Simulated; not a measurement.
# Screened interactions in Rb2NiF6 (started from the K2PtCl6 type) (Fm-3m), part 2 of 3

How strongly is the local Coulomb interaction screened in Rb2NiF6 (started from the K2PtCl6 type) (Fm-3m)?

Non-magnetic LDA, then constrained RPA, plane waves, PAW.

So far. Step 2 (LDA bands and orbital weights): The gap is direct, at (0.500, 0.000, 0.500).

The structure was built from a prototype and need not be the compound's stable phase.

## Step 3: Constrained RPA: Ni eg, bands c1 to c2, 4×4×4 mesh, medium accuracy

Constrained RPA screens the interaction with every transition except those inside the target bands, which a later many-body model would treat itself.

This step: constrained RPA on LDA, plane waves, PAW.

The input, input.yaml:

```yaml
crystal:
  lattice:
    - [4.06270793, 4.06270793, 0.0]
    - [0.0, 4.06270793, 4.06270793]
    - [4.06270793, 0.0, 4.06270793]
  atoms:
    - { symbol: Rb, position: [0.25, 0.25, 0.25] }
    - { symbol: Rb, position: [0.75, 0.75, 0.75] }
    - { symbol: Ni, position: [0.0, 0.0, 0.0] }
    - { symbol: F, position: [0.217043658, 0.217043658, 0.782956342] }
    - { symbol: F, position: [0.782956342, 0.782956342, 0.217043658] }
    - { symbol: F, position: [0.217043658, 0.782956342, 0.217043658] }
    - { symbol: F, position: [0.782956342, 0.217043658, 0.782956342] }
    - { symbol: F, position: [0.782956342, 0.217043658, 0.217043658] }
    - { symbol: F, position: [0.217043658, 0.782956342, 0.782956342] }
kpoints:
  mp_grid: { grid: [8, 8, 8] }
hamiltonian:
  xc: lda
scf:
  occupations: { method: gaussian, width: 0.08 }
  n_extra_bands: 19
  max_iter: 150
  lower_state_search: "off"
output:
  crpa:
    kmesh: [4, 4, 4]
    target_bands: [c1, c2]
    projections: [{ species: Ni, l: d, shell: 3, orbitals: [dz2, dx2-y2] }]
  local_orbitals:
    kmesh: [8, 8, 8]
    orbitals: [{ species: Ni, l: d, shell: 3, orbitals: [dz2, dx2-y2] }]
    window: { bands: [c1, c2] }
    seedname: lo
```

Command:

```sh
> dft run input.yaml --threads 4 --pin off --max-ram 14745MiB --backend cpu --events-out ev --progress --plain --runs-dir out
```

Numbers of over 12 decimals in the logs are rounded to 6 here.

Output:

```text
[...]
Crystal: 9 atoms, lattice volume = 134.115 Å³
Basis set: ecut = 420 eV, 2685 PW (Γ)
Bands: 58, of which v1, the nominal top of the filled ones, is band 39 counted from 1 (38 counted from 0)
Symmetry: 48 space group operations
[...]
k-points: 29 of 512
[...]
SCF iter   1: F=—  HF=-16880.924984 eV  |F-HF|=—  |Δ(HF+E_count)|=         —  Δρ=1.81e-2  dr2=3.02e-1  ethr=1.77e-3  ⟨swp⟩=6.1  Hψ=7068  notcnv=0  defer=168
[...]
SCF iter   9: F=-16880.836774 eV  HF=-16880.836774 eV  |F-HF|=1.15e-9  |Δ(HF+E_count)|=   7.36e-9  Δρ=6.15e-7  dr2=1.34e-9  ethr=1.28e-10  ⟨swp⟩=2.7  Hψ=3737  notcnv=0
SCF 1 converged in 9 iterations: F = -16880.836774 eV  dr2 = 1.34e-9
[...]
NSCF: frozen V_eff on 32 k-points
[...]
cRPA screening: q 1/64
cRPA screening: q 2/64
cRPA screening: q 10/64 (q-point 3)
cRPA screening: q 14/64 (q-point 6)
cRPA screening: q 20/64 (q-point 7)
cRPA screening: q 44/64 (q-point 8)
cRPA screening: q 56/64 (q-point 11)
cRPA screening: q 59/64 (q-point 28)
SCF converged after 9 iterations
Free energy (F): -16880.836774 eV
[...]
Internal energy: -16880.836774 eV  (E = F + TS)
E sigma→0 (E₀):  -16880.836774 eV
Fermi energy:    3.246674 eV
[...]
--- Band table (eV; the first three rows and the last of 29) ---
  k-point 0: bands = [... 35 lower, 1.6091, 2.3659, 2.3659, 2.3659, 4.4790, 4.4790, 9.7321, 11.7106, ... 15 higher]
  k-point 1: bands = [... 35 lower, 1.5950, 2.3409, 2.3632, 2.3632, 4.4625, 4.4625, 9.9345, 11.8478, ... 15 higher]
  k-point 2: bands = [... 35 lower, 1.5582, 2.2820, 2.3573, 2.3573, 4.4235, 4.4235, 10.4783, 12.2328, ... 15 higher]
  k-point 28: bands = [... 35 lower, 1.4815, 2.2440, 2.2440, 2.3671, 4.2086, 4.4080, 12.4787, 12.6320, ... 15 higher]
--- cRPA (band scheme, projected local orbitals): target bands 40..41 (1-based), 2 Wannier function(s), 4×4×4 mesh, 82 bands' worth read of 87 solved, ecut_chi 136.0 eV, v(q+G=0) probe_charge, pair densities all_electron ---
  bands read: the sum over 82 bands ends inside a degenerate multiplet in 5 slots, whose members it reads at an even weight; the widest, k=0: bands 81 to 83 (counted from 1) at 2/3 each
  χ-basis size per q: N_G = 468..531
  window electrons = 0.0000, filled by tetrahedron_uncorrected; constrained ε̄⁻¹(q = 0, 0) head = 0.419445; min gauge Gram eig = 0.4566
  Kanamori averages over each shell's own Wannier functions (sites counted from 0, functions from 1):
    Site 2, 3D, 2 of 5 d orbitals (Wannier functions 1, 2; wannier90's mr 1, 4):
      screened: U = 5.3668 eV, U' = 4.4066 eV, J = 0.4801 eV
      screened, to within: U = 8.1e-3 eV, U' = 8.1e-3 eV, J = 5.8e-4 eV
      bare: V = 15.8528 eV, V' = 14.1776 eV, J = 0.8376 eV
  Hermiticity witness max|P − P†| over intra, direct and exchange elements: 1.07e-14 eV (screened), 3.18e-25 eV (bare)
  Reality witness max|Im| over intra, direct and exchange elements: 1.35e-20 eV (screened), 2.54e-20 eV (bare)
```

Elapsed: 87 s, on 4 threads of Arm Neoverse V1, shared host; peak memory 1.1 GiB.

Numbers from this step:

```
U                                                 : 5.367 eV
U prime (inter-orbital)                           : 4.407 eV
J                                                 : 0.4801 eV
bare V                                            : 15.85 eV
bare J                                            : 0.8376 eV
stated bound on U                                 : 0.008012 eV
U over bare V                                     : 0.3385
electrons in the window                           : 0
head of the constrained inverse dielectric matrix : 0.4194
least eigenvalue of the projection's overlap      : 0.4566
target functions                                  : 2
bands in the sums                                 : 82
r.m.s. miss of the model bands                    : 6.65e-5 eV
width of the target bands                         : 0.3727 eV
weight of the projected orbitals in the window    : 0.4680
```

On the Ni eg shell, screening brings the on-site interaction from 15.9 eV down to U = 5.37 eV.

Kanamori averages over each shell's functions. Crpa shells, by row:

| site | element | shell | orbitals | U (eV) | U' (eV) | J (eV) | bare V (eV) | bare V' (eV) | bare J (eV) | bound on U (eV) |
| --- | --- | --- | --- | --- | --- | --- | --- | --- | --- | --- |
| 3 | Ni | 3D | 2 | 5.367 | 4.407 | 0.4801 | 15.85 | 14.18 | 0.8376 | 0.008012 |

Density-density elements U_iijj, eV. U matrix, by row:

| orbital | Ni3 dz2 | Ni3 dx2-y2 |
| --- | --- | --- |
| Ni3 dz2 | 5.367 | 4.407 |
| Ni3 dx2-y2 | 4.407 | 5.367 |

Exchange elements U_ijji, eV. J matrix, by row:

| orbital | Ni3 dz2 | Ni3 dx2-y2 |
| --- | --- | --- |
| Ni3 dz2 | - | 0.48 |
| Ni3 dx2-y2 | 0.48 | - |

Projected local orbitals of the target window. Electronic bands along the path, in eV, zero at the Fermi level; # counts the bands kept:

| point | #1 | #2 |
| --- | --- | --- |
| Γ | 1.23 | 1.23 |
| halfway | 1.06 | 1.23 |
| X | 0.86 | 1.24 |
| halfway | 0.89 | 1.22 |
| U | 0.95 | 1.18 |
| jump to K | 0.95 | 1.18 |
| halfway | 1.14 | 1.17 |
| Γ | 1.23 | 1.23 |
| halfway | 1.18 | 1.18 |
| L | 1.12 | 1.12 |
| halfway | 1.04 | 1.14 |
| W | 0.96 | 1.16 |
| halfway | 0.91 | 1.21 |
| X | 0.86 | 1.24 |

The same for Kohn-Sham, solved directly:

| point | #1 | #2 |
| --- | --- | --- |
| Γ | 1.23 | 1.23 |
| X | 0.86 | 1.24 |
| U | 0.95 | 1.18 |
| K | 0.95 | 1.18 |
| Γ | 1.23 | 1.23 |
| L | 1.12 | 1.12 |
| W | 0.96 | 1.16 |
| X | 0.86 | 1.24 |

The first set of electronic bands as a text plot (rows in eV):

```
    1.2 |**************             ******                     **
    1.2 |              **         ***     *                   *
    1.2 |  *                     *         *                 *
    1.2 |                **       **        *               *
    1.2 |   *                   **           *           ***
    1.2 |                  *                  *       ***
    1.1 |                   *  **              *   ***
    1.1 |    **              ***                ***
    1.1 |                                          *
    1.1 |                    **                     *
    1.1 |                                            *
    1.1 |      *
    1.0 |                   *                         *
    1.0 |
    1.0 |                                              *
    1.0 |       *          *                            *
    1.0 |
    1.0 |                                                ***
    0.9 |        *        *
    0.9 |                *                                  *
    0.9 |                                                    *
    0.9 |         **    *
    0.9 |              *                                      *
    0.9 |           ***                                        **
         Γ           X  U|K            Γ         L        W     X
```

Onsite levels, by row:

| orbital | level less Fermi level (eV) |
| --- | --- |
| Ni3 dz2 | 1.11 |
| Ni3 dx2-y2 | 1.11 |

Largest distinct elements between sites. Hoppings, by row:

| from | to | cell | distance (Å) | t (eV) |
| --- | --- | --- | --- | --- |
| Ni3 dx2-y2 | Ni3 dx2-y2 | -1 0 0 | 5.746 | 0.0344 |
| Ni3 dz2 | Ni3 dz2 | 1 -1 0 | 5.746 | 0.0228 |
| Ni3 dx2-y2 | Ni3 dz2 | -1 0 1 | 5.746 | 0.0201 |
| Ni3 dz2 | Ni3 dz2 | 1 0 0 | 5.746 | -0.0121 |
| Ni3 dz2 | Ni3 dz2 | -1 1 1 | 8.125 | -0.0043 |
| Ni3 dx2-y2 | Ni3 dx2-y2 | -1 1 -1 | 8.125 | -0.0034 |
| Ni3 dz2 | Ni3 dx2-y2 | 1 1 -1 | 8.125 | -0.0017 |
| Ni3 dz2 | Ni3 dz2 | -1 -1 1 | 8.125 | -0.0014 |
| Ni3 dx2-y2 | Ni3 dx2-y2 | -1 1 0 | 5.746 | -5.00e-4 |
| Ni3 dx2-y2 | Ni3 dx2-y2 | -1 1 1 | 8.125 | -4.00e-4 |
| Ni3 dx2-y2 | Ni3 dx2-y2 | 0 1 1 | 9.952 | 2.00e-4 |
| Ni3 dx2-y2 | Ni3 dx2-y2 | -2 0 0 | 11.49 | 1.00e-4 |

## Step 4: Constrained RPA: Ni t2g, bands v3 to v1, 4×4×4 mesh, medium accuracy

input.yaml, as its differences from that of step 3:

```diff
@@ -27,8 +27,8 @@
     kmesh: [4, 4, 4]
-    target_bands: [c1, c2]
-    projections: [{ species: Ni, l: d, shell: 3, orbitals: [dz2, dx2-y2] }]
+    target_bands: [v3, v1]
+    projections: [{ species: Ni, l: d, shell: 3, orbitals: [dxz, dyz, dxy] }]
   local_orbitals:
     kmesh: [8, 8, 8]
-    orbitals: [{ species: Ni, l: d, shell: 3, orbitals: [dz2, dx2-y2] }]
-    window: { bands: [c1, c2] }
+    orbitals: [{ species: Ni, l: d, shell: 3, orbitals: [dxz, dyz, dxy] }]
+    window: { bands: [v3, v1] }
     seedname: lo
```

Output:

```text
[...]
Crystal: 9 atoms, lattice volume = 134.115 Å³
Basis set: ecut = 420 eV, 2685 PW (Γ)
Bands: 58, of which v1, the nominal top of the filled ones, is band 39 counted from 1 (38 counted from 0)
Symmetry: 48 space group operations
[...]
k-points: 29 of 512
[...]
SCF iter   1: F=—  HF=-16880.924984 eV  |F-HF|=—  |Δ(HF+E_count)|=         —  Δρ=1.81e-2  dr2=3.02e-1  ethr=1.77e-3  ⟨swp⟩=6.1  Hψ=7068  notcnv=0  defer=168
[...]
SCF iter   9: F=-16880.836774 eV  HF=-16880.836774 eV  |F-HF|=1.15e-9  |Δ(HF+E_count)|=   7.36e-9  Δρ=6.15e-7  dr2=1.34e-9  ethr=1.28e-10  ⟨swp⟩=2.7  Hψ=3737  notcnv=0
SCF 1 converged in 9 iterations: F = -16880.836774 eV  dr2 = 1.34e-9
[...]
cRPA screening: q 1/64
cRPA screening: q 2/64
cRPA screening: q 10/64 (q-point 3)
cRPA screening: q 14/64 (q-point 6)
cRPA screening: q 20/64 (q-point 7)
cRPA screening: q 44/64 (q-point 8)
cRPA screening: q 56/64 (q-point 11)
cRPA screening: q 59/64 (q-point 28)
SCF converged after 9 iterations
Free energy (F): -16880.836774 eV
[...]
Internal energy: -16880.836774 eV  (E = F + TS)
E sigma→0 (E₀):  -16880.836774 eV
Fermi energy:    3.246674 eV
[...]
--- Band table (eV; the first three rows and the last of 29) ---
  k-point 0: bands = [... 35 lower, 1.6091, 2.3659, 2.3659, 2.3659, 4.4790, 4.4790, 9.7321, 11.7106, ... 15 higher]
  k-point 1: bands = [... 35 lower, 1.5950, 2.3409, 2.3632, 2.3632, 4.4625, 4.4625, 9.9345, 11.8478, ... 15 higher]
  k-point 2: bands = [... 35 lower, 1.5582, 2.2820, 2.3573, 2.3573, 4.4235, 4.4235, 10.4783, 12.2328, ... 15 higher]
  k-point 28: bands = [... 35 lower, 1.4815, 2.2440, 2.2440, 2.3671, 4.2086, 4.4080, 12.4787, 12.6320, ... 15 higher]
[...]
χ-basis size per q: N_G = 468..531
[...]
Site 2, 3D, 3 of 5 d orbitals (Wannier functions 1, 2, 3; wannier90's mr 2, 3, 5):
      screened: U = 5.4458 eV, U' = 4.5480 eV, J = 0.3485 eV
      screened, to within: U = 9.1e-3 eV, U' = 9.1e-3 eV, J = 4.7e-4 eV
      bare: V = 15.9036 eV, V' = 14.6145 eV, J = 0.4523 eV
[...]
```

Run time: 2.2 min. Hardware: 4 threads; peak memory 0.99 GiB.

Numbers from this step:

```
U                                                 : 5.446 eV
U prime (inter-orbital)                           : 4.548 eV
J                                                 : 0.3485 eV
bare V                                            : 15.90 eV
bare J                                            : 0.4523 eV
stated bound on U                                 : 0.009029 eV
U over bare V                                     : 0.3424
electrons in the window                           : 6
head of the constrained inverse dielectric matrix : 0.4194
least eigenvalue of the projection's overlap      : 0.5176
target functions                                  : 3
bands in the sums                                 : 78
r.m.s. miss of the model bands                    : 3.24e-5 eV
width of the target bands                         : 0.2792 eV
weight of the projected orbitals in the window    : 0.5490
```

On the Ni t2g shell, screening brings the on-site interaction from 15.9 eV down to U = 5.45 eV.

Kanamori averages over each shell's functions. Crpa shells, by row:

| site | element | shell | orbitals | U (eV) | U' (eV) | J (eV) | bare V (eV) | bare V' (eV) | bare J (eV) | bound on U (eV) |
| --- | --- | --- | --- | --- | --- | --- | --- | --- | --- | --- |
| 3 | Ni | 3D | 3 | 5.446 | 4.548 | 0.3485 | 15.9 | 14.61 | 0.4523 | 0.009029 |

Density-density elements U_iijj, eV. U matrix, by row:

| orbital | Ni3 dxz | Ni3 dyz | Ni3 dxy |
| --- | --- | --- | --- |
| Ni3 dxz | 5.446 | 4.548 | 4.548 |
| Ni3 dyz | 4.548 | 5.446 | 4.548 |
| Ni3 dxy | 4.548 | 4.548 | 5.446 |

Exchange elements U_ijji, eV. J matrix, by row:

| orbital | Ni3 dxz | Ni3 dyz | Ni3 dxy |
| --- | --- | --- | --- |
| Ni3 dxz | - | 0.348 | 0.348 |
| Ni3 dyz | 0.348 | - | 0.348 |
| Ni3 dxy | 0.348 | 0.348 | - |

Projected local orbitals of the target window. The electronic bands at the labelled points (eV, zero at the Fermi level; # counts the bands kept):

| point | #1 | #2 | #3 |
| --- | --- | --- | --- |
| Γ | -0.88 | -0.88 | -0.88 |
| halfway | -1.02 | -0.88 | -0.88 |
| X | -1.15 | -0.87 | -0.87 |
| halfway | -1.13 | -0.89 | -0.88 |
| U | -1.07 | -0.93 | -0.89 |
| jump to K | -1.07 | -0.93 | -0.89 |
| halfway | -0.97 | -0.91 | -0.90 |
| Γ | -0.88 | -0.88 | -0.88 |
| halfway | -0.96 | -0.89 | -0.89 |
| L | -1.04 | -0.90 | -0.90 |
| halfway | -1.02 | -0.95 | -0.89 |
| W | -1.00 | -1.00 | -0.88 |
| halfway | -1.11 | -0.91 | -0.88 |
| X | -1.15 | -0.87 | -0.87 |

The same for Kohn-Sham, solved directly:

| point | #1 | #2 | #3 |
| --- | --- | --- | --- |
| Γ | -0.88 | -0.88 | -0.88 |
| X | -1.15 | -0.87 | -0.87 |
| U | -1.07 | -0.93 | -0.89 |
| K | -1.07 | -0.93 | -0.89 |
| Γ | -0.88 | -0.88 | -0.88 |
| L | -1.04 | -0.90 | -0.90 |
| W | -1.00 | -1.00 | -0.88 |
| X | -1.15 | -0.87 | -0.87 |

The first set of electronic bands as a text plot (rows in eV):

```
   -0.9 |******************       *********             *********
   -0.9 | *            *   **** **** *   * *************      *
   -0.9 |  *            *      **   *             **
   -0.9 |                *                *         *
   -0.9 |                 *    *  **                         *
   -0.9 |   *                              *         *      *
   -1.0 |                  *     *                    *
   -1.0 |                    **             *
   -1.0 |    **             *   *                      *
   -1.0 |                    ***             *          *  *
   -1.0 |                   *                            *
   -1.0 |                                     *        ****
   -1.0 |      *                                     **    *
   -1.0 |                  *                   *   **
   -1.0 |                                       ***
   -1.1 |
   -1.1 |       *         *                                 *
   -1.1 |
   -1.1 |                *                                   *
   -1.1 |        *
   -1.1 |               *
   -1.1 |         **   *                                      *
   -1.1 |
   -1.1 |           ***                                        **
         Γ           X  U|K            Γ         L        W     X
```

Onsite levels, by row:

| orbital | level less Fermi level (eV) |
| --- | --- |
| Ni3 dxz | -0.9442 |
| Ni3 dyz | -0.9442 |
| Ni3 dxy | -0.9442 |

Largest distinct elements between sites. Hoppings, by row:

| from | to | cell | distance (Å) | t (eV) |
| --- | --- | --- | --- | --- |
| Ni3 dyz | Ni3 dyz | 0 1 0 | 5.746 | -0.0176 |
| Ni3 dxz | Ni3 dxz | -1 0 1 | 5.746 | 0.0163 |
| Ni3 dxz | Ni3 dyz | 0 1 -1 | 5.746 | -0.0115 |
| Ni3 dxy | Ni3 dxy | -2 0 0 | 11.49 | -8.00e-4 |
| Ni3 dxy | Ni3 dxy | 0 1 -2 | 9.952 | 4.00e-4 |
| Ni3 dyz | Ni3 dxz | 0 -2 2 | 11.49 | -3.00e-4 |
| Ni3 dxy | Ni3 dxy | -1 1 1 | 8.125 | 2.00e-4 |
| Ni3 dxy | Ni3 dxy | -3 0 0 | 17.24 | -1.00e-4 |
| Ni3 dxz | Ni3 dyz | 1 2 -2 | 12.85 | 0 |
| Ni3 dyz | Ni3 dxz | 3 -1 -1 | 14.07 | 0 |
| Ni3 dyz | Ni3 dyz | -2 0 3 | 15.2 | 0 |
| Ni3 dxy | Ni3 dxy | -2 2 2 | 16.25 | 0 |

[end of part 2 of 3]

[Paths, hosts, dates, memory and timing lines, banners, echoed tables and standing remarks are left out of the program output.]

[Logs are printed without paths, hosts, clocks, repeated set-up lines and the standing remarks that a program may print on its own settings, such as how far it seeks lower states.]

[Runs of the session that timed out or met a known fault of the program may be left out.]

[Hosts, paths, dates, database ids (printed as entryN), source tags and the programs' standing remarks are cut or masked in the printed files.]
